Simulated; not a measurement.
## Na on Pd(111): change of the work function: cost of one run

Plane-wave DFT, PBE, built-in PAW. The cell holds 37 atoms.

input.yaml reads:

```yaml
crystal:
  lattice:
    - [8.2519361365, 0.0, 0.0]
    - [4.1259680682, 7.1463863246, 0.0]
    - [0.0, 0.0, 27.5541563725]
  atoms:
    - { symbol: Pd, position: [0.0, 0.0, 0.3266294884] }
    - { symbol: Pd, position: [0.1111111111, 0.1111111111, 0.4081377922] }
    - { symbol: Pd, position: [0.2222222222, 0.2222222222, 0.491391738] }
[... 28 atom lines left out ...]
    - { symbol: Pd, position: [0.6666666667, 0.3333333333, 0.5749992896] }
    - { symbol: Pd, position: [0.6666666667, 0.6666666667, 0.3266294884] }
    - { symbol: Pd, position: [0.7777777778, 0.7777777778, 0.4081377922] }
    - { symbol: Pd, position: [0.8888888889, 0.8888888889, 0.491391738] }
    - { symbol: Pd, position: [0.6666666667, 0.6666666667, 0.5749992896] }
    - { symbol: Na, position: [0.1111111111, 0.1111111111, 0.6733705116] }
kpoints:
  mp_grid: { grid: [4, 4, 1] }
hamiltonian:
  xc: pbe
scf:
  occupations: { method: fermi_dirac, width: 0.1 }
  convergence: { dr2_threshold: 1.0e-08 }
efield:
  axis: 3
  dipole_correction: true
  ramp_position: 0.97
  ramp_width: 0.06
relax:
  f_tol: 0.02
  max_steps: 60
  constraints:
    - { sites: [0, 1, 4, 5, 8, 9, 12, 13, 16, 17, 20, 21, 24, 25, 28, 29, 32, 33] }
output:
  write_potential: true
  write_density: true
  volumetric_format: npy
```

Command:

```
> dft run input.yaml --threads 4 --pin off --max-ram 16384MiB --backend cpu --events-out ev --progress --plain --runs-dir out
```

The cutoff in use is 420 eV. For reference, a run of the same kind (17 atoms, 7 k-points, 179 bands and 14,043 plane waves; 57 SCF cycles) took 2.2 min and 3.1 GiB on the same hardware.

Q: Estimate wall time and peak memory on 4 threads of Intel Xeon Platinum 8259CL at 2.50GHz (Skylake/Cascade Lake), shared host.

A cutoff of 420 eV is a sphere of radius 10.5 Å⁻¹, so a cell of 1625 Å³ holds about V·G³/6π² = 31,756 plane waves. At two electrons a band, the 657 electrons need 329 bands, and 66 more are carried. Symmetry cuts the 4×4×1 mesh from 16 to 4 points. The run has 4 k-points, 395 bands and 31,731 plane waves. Taking the work of a cycle as k-points × spins × bands × plane waves, that is 2.8 times the reference, or 6.3 min at the reference's 57 cycles. The run needed 47 SCF cycles over 4 ionic steps, which makes it about 5.2 min. One copy of the wavefunctions takes 0.75 GiB at 16 bytes a coefficient, against 0.26 GiB in the reference; grids, projectors and work arrays come on top. Measured: about 6.5 min, with a peak of 11 GiB. The estimate holds within 25 %.

[Logs are printed without paths, hosts, clocks, repeated set-up lines and the standing remarks that a program may print on its own settings, such as how far it seeks lower states.]

[Hosts, paths, dates, database ids (printed as entryN), source tags and the programs' standing remarks are cut or masked in the printed files.]

[Maps of the electrostatic potential energy from the program leave out the sawtooth potential of an applied field or a dipole correction, so their vacuum need not be flat; planar profiles and work functions include it.]
